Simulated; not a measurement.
# 1T-ZnF2 monolayer in a perpendicular field

Wanted: the out-of-plane response of the 1T-ZnF2 monolayer. A positive field points along +c.

Program: an electronic-structure code. Level of theory: plane-wave DFT, PBE-D3(BJ), built-in PAW. Results are calculated unless marked as measured.

Most raw output is cut from this account.

**1. The starting structure**

The cell holds 3 atoms: 2 F and 1 Zn. Cell: a = 2.439 Å, b = 2.439 Å, c = 35.175 Å, α = 90.0°, β = 90.0°, γ = 120.0°. Vacuum lies along c.

**2. Relaxation**

The starting cell is a guess, so the in-plane lattice and the atoms are relaxed first, with the slab cut off from its images along the normal.

The input, input.yaml:

```yaml
crystal:
  lattice:
    - [2.438894, 0.0, 0.0]
    - [-1.219447, 2.1121441611, 0.0]
    - [0.0, 0.0, 35.1748651545]
  atoms:
    - { symbol: F, position: [0.6666666667, 0.3333333333, 0.4705064235] }
    - { symbol: Zn, position: [0.0, 0.0, 0.5] }
    - { symbol: F, position: [0.3333333333, 0.6666666667, 0.5294935765] }
  periodic: [true, true, false]
kpoints:
  mp_grid: { grid: [18, 18, 1] }
hamiltonian:
  xc: pbe
  dispersion: d3bj
scf:
  occupations: { method: fermi_dirac, width: 0.05 }
  convergence: { dr2_threshold: 1.0e-09 }
relax:
  f_tol: 0.004
  max_steps: 90
  cell: {}
output:
  write_potential: true
  write_density: true
  volumetric_format: npy
```

Started as:

```sh
> dft run input.yaml --threads 2 --pin off --max-ram 3072MiB --backend cpu --events-out ev --progress --plain --runs-dir out
```

Wall time 68 s (2 threads of Intel Xeon Platinum 8488C (Sapphire Rapids), shared host); peak memory 0.66 GiB; 2.2 min of CPU time.

Relaxation path:

```
step  energy less that of the first step (eV)  largest force component (eV/Å)  volume (Å³)
   1                                   0.0000                          8.8952       181.20
   2                                  -2.7771                          4.5193       199.36
   3                                  -4.2097                          1.6310       218.43
   4                                  -4.6682                          0.3100       237.90
   5                                  -4.6996                          0.0071       246.21
   6                                  -4.6997                          0.0049       246.07
   7                                  -4.6998                          0.0000       246.04
  8*                                  -5.1789                          0.1004       246.04
   9                                  -5.4386                          0.0027       266.99
  10                                  -5.5187                          0.0053       288.86
  11                                  -5.5158                          0.0028       291.33
 12*                                  -5.6218                          0.0112       291.33
  13                                  -5.6317                          0.0008       298.45
  14                                  -5.6299                          0.0030       303.87
  15                                  -5.6304                          0.0029       303.38
 16*                                  -5.6408                          0.0042       303.38
  17                                  -5.6405                          0.0002       304.05
 18*                                  -5.6409                          0.0003       304.05
```

Relaxation steps marked * repeat the geometry before them on a plane-wave basis chosen anew for their cell, so energy and pressure can jump there.

Forces are held to the 12 operations that the run works with; a distortion that breaks them can't arise in this run.

```
cell as run  before  after   change
      a (Å)   2.439  3.159  +29.5 %
      b (Å)   2.439  3.159  +29.5 %
```

The atoms that moved most (Å, along periodic axes as changes of fractional coordinates times the final cell, across vacuum about the mean position):

```
atom     dx     dy      dz  length
  F3  0.000  0.000  -0.052   0.052
  F1  0.000  0.000   0.052   0.052
```

The relaxed structure:

```xyz
3
Lattice="3.1593 0.0000 0.0000 -1.5797 2.7360 0.0000 0.0000 0.0000 35.1749" Properties=species:S:1:pos:R:3
F     1.5797    0.9120   16.6016
Zn    0.0000    0.0000   17.5874
F     0.0000    1.8240   18.5733
```

This step gave:

```yaml
gap_on_the_k_mesh: 4.560 eV
```

The lattice constant a goes from 2.439 to 3.159 Å.

**3. Atoms held, field 0**

A sawtooth potential applies the field, turning back in the middle of the vacuum. With the dipole correction the typed value is the field outside the slab. The induced dipole is small, so the SCF threshold is tight.

The cell differs from the one that the last finished run ended in (c 35.175 → 19.972 Å).

The input, input.yaml:

```yaml
crystal:
  lattice:
    - [3.1593111082, 0.0, 0.0]
    - [-1.5796555541, 2.7360436782, 0.0]
    - [0.0, 0.0, 19.9717186726]
  atoms:
    - { symbol: F, position: [0.6666666667, 0.3333333333, 0.450637231] }
    - { symbol: Zn, position: [0.0, 0.0, 0.5] }
    - { symbol: F, position: [0.3333333333, 0.6666666667, 0.549362769] }
kpoints:
  mp_grid: { grid: [24, 24, 1] }
  band_path:
    path: [[0, 0, 0], [0.5, 0, 0], [0.33333333, 0.33333333, 0], [0, 0, 0]]
    npoints: 16
hamiltonian:
  xc: pbe
  dispersion: d3bj
scf:
  occupations: { method: fermi_dirac, width: 0.02585 }
  convergence: { dr2_threshold: 1.0e-10 }
efield:
  axis: 3
  dipole_correction: true
  ramp_position: 0.97
  ramp_width: 0.06
  amplitude: 0
output:
  dos: { projected: true, e_range: [-6, 5] }
  write_potential: true
  write_density: true
  volumetric_format: npy
  elf: true
```

Elapsed: 8.6 s, on 2 threads; peak memory 0.56 GiB; 17 s of CPU time.

This step gave:

* gap on the k-mesh: 4.561 eV
* dipole along the normal: 2.90e-8 e·Å
* gap along the path: 4.561 eV
* smallest direct gap along the path: 4.561 eV
* ionisation energy, upper face: 9.058 eV
* electron affinity, upper face: 4.497 eV
* gap, the smaller of path and mesh: 4.561 eV

Running mean over a fixed 2.5 Å (it still follows the layers) of the planar mean; the ramp of the sawtooth is left out. The electron's electrostatic potential energy less the Fermi level by z:

```
z (Å)  electron's electrostatic potential energy less the Fermi level (eV)
  3.0                                                                 6.74
  3.5                                                                 6.74
  4.0                                                                 6.74
  4.5                                                                 6.74
  5.0                                                                 6.74
  5.5                                                                 6.74
  6.0                                                                 6.73
  6.5                                                                 6.72
  7.0                                                                 6.62
  7.5                                                                 5.74
  8.0                                                                 3.60
  8.5                                                                0.876
  9.0                                                                -2.05
  9.5                                                                -4.65
 10.0                                                                -5.87
 10.5                                                                -4.53
 11.0                                                                -1.89
 11.5                                                                 1.04
 12.0                                                                 3.74
 12.5                                                                 5.83
 13.0                                                                 6.63
 13.5                                                                 6.72
 14.0                                                                 6.74
 14.5                                                                 6.74
 15.0                                                                 6.74
 15.5                                                                 6.74
 16.0                                                                 6.74
 16.5                                                                 6.74
 17.0                                                                 6.74
```

The density of states has structure finer than the step of the table below, so its rows give means over 0.5 eV, whole bins alone (the curve runs from -6 to 4.23 eV). Peaks (eV: height): -5.64: 10.5, -5.42: 9.80, -4.73: 8.72, -4.29: 9.66, -3.35: 9.18, -2.66: 21.2, -2.39: 11.5.

The density of states by energy, zero at the Fermi level of the run, which the smearing sets inside the gap; means over each step:

```
energy (eV)  density of states (states/eV a cell)
       -5.5                                  7.11
       -5.0                                  4.12
       -4.5                                  5.21
       -4.0                                  5.06
       -3.5                                  2.57
       -3.0                                  1.43
       -2.5                                  6.31
       -2.0                                     0
       -1.5                                     0
       -1.0                                     0
       -0.5                                     0
        0.0                                     0
        0.5                                     0
        1.0                                     0
        1.5                                     0
        2.0                               0.00169
        2.5                                 0.212
        3.0                                 0.244
        3.5                                 0.278
```

Projected DOS per atom over height of the atomic layer and energy from the Fermi level. Layers: F Zn F from below.

Ten even steps from '_' (0.00 states/eV) to '@' (4.10 states/eV), each cell a mean:
```
______
______
______
______
______
______
______
______
______
______
______
______
______
______
++++++
......
::__::
==::==
--++--
..@@..
..@@..
::**::
```
Columns: height of the atomic layer (Å) from 9 to 11.0; rows upwards: energy from the Fermi level (eV) from -5.96 to 4.21.

The electronic bands at the labelled points (eV, zero at the Fermi level of the run, which the smearing sets inside the gap):

```
  point  band 10  band 11  band 12  band 13  band 14  band 15  band 16  band 17
      Γ    -3.80    -3.52    -2.32    -2.32     2.24     5.51     6.54     7.11
halfway    -3.96    -3.40    -2.88    -2.40     4.02     6.86     7.72     8.32
      M    -4.61    -3.91    -2.66    -2.36     6.14     8.00     9.76    10.64
halfway    -4.23    -4.00    -2.65    -2.54     6.37     8.67     9.93    10.96
      K    -4.22    -4.22    -2.65    -2.65     6.65    10.11    10.11    10.21
halfway    -4.02    -3.44    -2.81    -2.54     4.48     7.28     8.09     8.69
      Γ    -3.80    -3.52    -2.32    -2.32     2.24     5.51     6.54     7.11
```

Electrostatic potential energy in the ca plane at fractional y = 0.000, with atoms of Zn within 0.2 Å of it. With pseudopotentials it is smooth inside the atoms' cores, unlike the true potential.

Ten even steps from '0' (-30 eV) to '9' (2 eV), each cell a mean:
```
99999999999999999999840000589999999999999999
99999999999999999999873114789999999999999999
99999999999999999999987778899999999999999999
99999999999999999999998888899999999999999999
99999999999999999999988888899999999999999999
99999999999999999999986446899999999999999999
99999999999999999999860001689999999999999999
99999999999999999999830000489999999999999999
```
Columns run along c (16.0 Å, from fractional 0.07 to 0.88 of the cell; values clipped at the 3rd and 97th percentile), rows up along a (3.2 Å). Atoms in or near the plane, at fractional coordinates: Zn at (0.50, 0.00).

Valence density in the ca plane at fractional y = 0.000, with atoms of Zn within 0.2 Å of it. It is the smooth field of the valence electrons, not physical close to the nuclei.

Ten steps, logarithmic in the rise over the least value, from '0' (0 e/Å³) to '9' (28 e/Å³), each cell a mean:
```
00000000000000000000015884100000000000000000
00000000000000000000012332100000000000000000
00000000000000000000111111100000000000000000
00000000000000000000111001110000000000000000
00000000000000000000111111110000000000000000
00000000000000000000011211100000000000000000
00000000000000000000013653100000000000000000
00000000000000000000016995100000000000000000
```
Columns run along c (16.0 Å, from fractional 0.07 to 0.88 of the cell), rows up along a (3.2 Å). Atoms in or near the plane, at fractional coordinates: Zn at (0.50, 0.00).

ELF in the ca plane at fractional y = 0.000, with atoms of Zn within 0.2 Å of it. It is the smooth field of the valence electrons, not physical close to the nuclei.

Values, 5 rows by 16 columns, each cell a mean:
```
0.00 0.00 0.00 0.00 0.00 0.00 0.01 0.07 0.05 0.09 0.02 0.00 0.00 0.00 0.00 0.00
0.00 0.00 0.00 0.00 0.00 0.00 0.07 0.27 0.11 0.23 0.17 0.01 0.00 0.00 0.00 0.00
0.00 0.00 0.00 0.00 0.00 0.00 0.13 0.47 0.14 0.40 0.28 0.02 0.00 0.00 0.00 0.00
0.00 0.00 0.00 0.00 0.00 0.00 0.04 0.16 0.10 0.15 0.10 0.01 0.00 0.00 0.00 0.00
0.00 0.00 0.00 0.00 0.00 0.00 0.01 0.08 0.03 0.09 0.02 0.00 0.00 0.00 0.00 0.00
```
Columns run along c (16.0 Å, from fractional 0.07 to 0.88 of the cell), rows up along a (3.2 Å). Atoms in or near the plane, at fractional coordinates: Zn at (0.50, 0.00).

The gap is 4.56 eV, with the valence edge 9.06 eV and the conduction edge 4.50 eV under the upper vacuum level.

**4. Atoms held, field 0.1 V/Å**

input.yaml, as its differences from that of step 3:

```diff
@@ -25,5 +25,4 @@
   ramp_width: 0.06
-  amplitude: 0
+  amplitude: 0.1
 output:
-  dos: { projected: true, e_range: [-6, 5] }
   write_potential: true
@@ -31,2 +30 @@
   volumetric_format: npy
-  elf: true
```

Run time: 9.1 s. Hardware: 2 threads; peak memory 0.54 GiB.

The dipole is 0.0111 e·Å, and the gap 4.559 eV.

**5. Single point, field -0.1 V/Å**

input.yaml, as its differences from that of step 4:

```diff
@@ -25,3 +25,3 @@
   ramp_width: 0.06
-  amplitude: 0.1
+  amplitude: -0.1
 output:
```

Run time: 8.9 s. Hardware: 2 threads; peak memory 0.54 GiB; 18 s of CPU time.

The dipole is -0.0111 e·Å, and the gap 4.559 eV.

**6. Response, atoms held**

This step: plane-wave DFT, PBE-D3(BJ), built-in PAW; response to a field along the normal, atoms held.

The dipoles give the slope, and the difference of two potentials shows where the field is screened.

Numbers from this step:

```yaml
equivalent_conductor_thickness_p_eps_0ae: 2.333 Å
distance_between_the_outer_atoms: 1.972 Å
```

Dipole of the cell against applied field:

```
applied field (V/Å)  dipole of the cell (e·Å)
            -0.1000                   -0.0111
             0.0000                    2.9e-8
             0.1000                    0.0111
```

Local field over the applied field, running mean. From the potentials at -0.1 and 0.1 V/Å; running mean over 2.5 Å. The local field over applied field by z:

```
z (Å)  local field over applied field
 4.14                           1.000
 4.59                           1.000
 4.88                           1.000
 5.33                           0.999
 5.77                           0.998
 6.21                           0.993
 6.51                           0.984
 6.95                           0.954
 7.40                           0.885
 7.84                           0.785
 8.14                           0.706
 8.58                           0.583
 9.02                           0.467
 9.32                           0.400
 9.76                           0.340
10.21                           0.340
10.65                           0.400
10.95                           0.467
11.39                           0.583
11.84                           0.706
12.13                           0.785
12.57                           0.885
13.02                           0.954
13.46                           0.984
13.76                           0.993
14.20                           0.998
14.65                           0.999
15.09                           1.000
15.39                           1.000
15.83                           1.000
```

Electrons, planar mean, per unit field. Induced electron density against z:

```
z (Å)  induced electron density (e/Å³ per V/Å)
 4.14                                   3.8e-8
 4.44                                   1.2e-7
 4.73                                   2.8e-7
 5.03                                   7.3e-7
 5.47                                   2.7e-6
 5.77                                   6.6e-6
 6.07                                   1.6e-5
 6.36                                   3.7e-5
 6.66                                   8.3e-5
 6.95                                   1.8e-4
 7.25                                   3.9e-4
 7.54                                   8.0e-4
 7.99                                  0.00206
 8.28                                  0.00311
 8.58                                  0.00276
 8.88                                  0.00102
 9.17                                  0.00208
 9.47                                   2.6e-4
 9.76                                  -1.8e-4
10.21                                   1.8e-4
10.50                                  -2.6e-4
10.80                                 -0.00208
11.10                                 -0.00102
11.39                                 -0.00276
11.69                                 -0.00312
11.98                                 -0.00206
12.43                                  -8.0e-4
12.72                                  -3.9e-4
13.02                                  -1.8e-4
13.31                                  -8.3e-5
13.61                                  -3.7e-5
13.91                                  -1.6e-5
14.20                                  -6.6e-6
14.50                                  -2.7e-6
14.94                                  -7.3e-7
15.24                                  -2.8e-7
15.53                                  -1.2e-7
15.83                                  -3.8e-8
```

The smaller of the gaps on the path and on the k-mesh, counted as 0 under 0.03 eV; in a wide-gap layer a fall can come from a state in the tilted vacuum. The gap stays at 4.56 eV for applied field from -0.1 to 0.1 V/Å.

By hand: between -0.1 and 0.1 V/Å the dipole changes by 0.02229 e·Å, a slope of 0.1115 e·Å²/V. A perfect conductor of thickness t has p = ε₀AEt, so t = 180.95 × 0.1115 / 8.644 = 2.33 Å (e/ε₀ = 180.95 V·Å, A in Å²).

The induced dipole is that of a conductor 2.33 Å thick.

**7. Summary of results**

* gap without field: 4.56 eV
* ionisation energy, upper face: 9.06 eV
* electron affinity, upper face: 4.50 eV
* equivalent conductor thickness, atoms held: 2.33 Å

In words: The induced dipole equals that of a perfect conductor 2.33 Å thick, while the outer atoms lie 1.97 Å apart; an out-of-plane ε follows only once a thickness t is chosen, by 1 − 1/ε = 2.33 Å / t. The gap stays within 0.01 eV of 4.56 eV over the fields run, up to 0.1 V/Å in size. Semilocal functionals give gaps that are too small, and excitons are not included.

[Logs are printed without paths, hosts, clocks, repeated set-up lines and the standing remarks that a program may print on its own settings, such as how far it seeks lower states.]

[Hosts, paths, dates, database ids (printed as entryN), source tags and the programs' standing remarks are cut or masked in the printed files.]

[Maps of the electrostatic potential energy from the program leave out the sawtooth potential of an applied field or a dipole correction, so their vacuum need not be flat; planar profiles and work functions include it.]
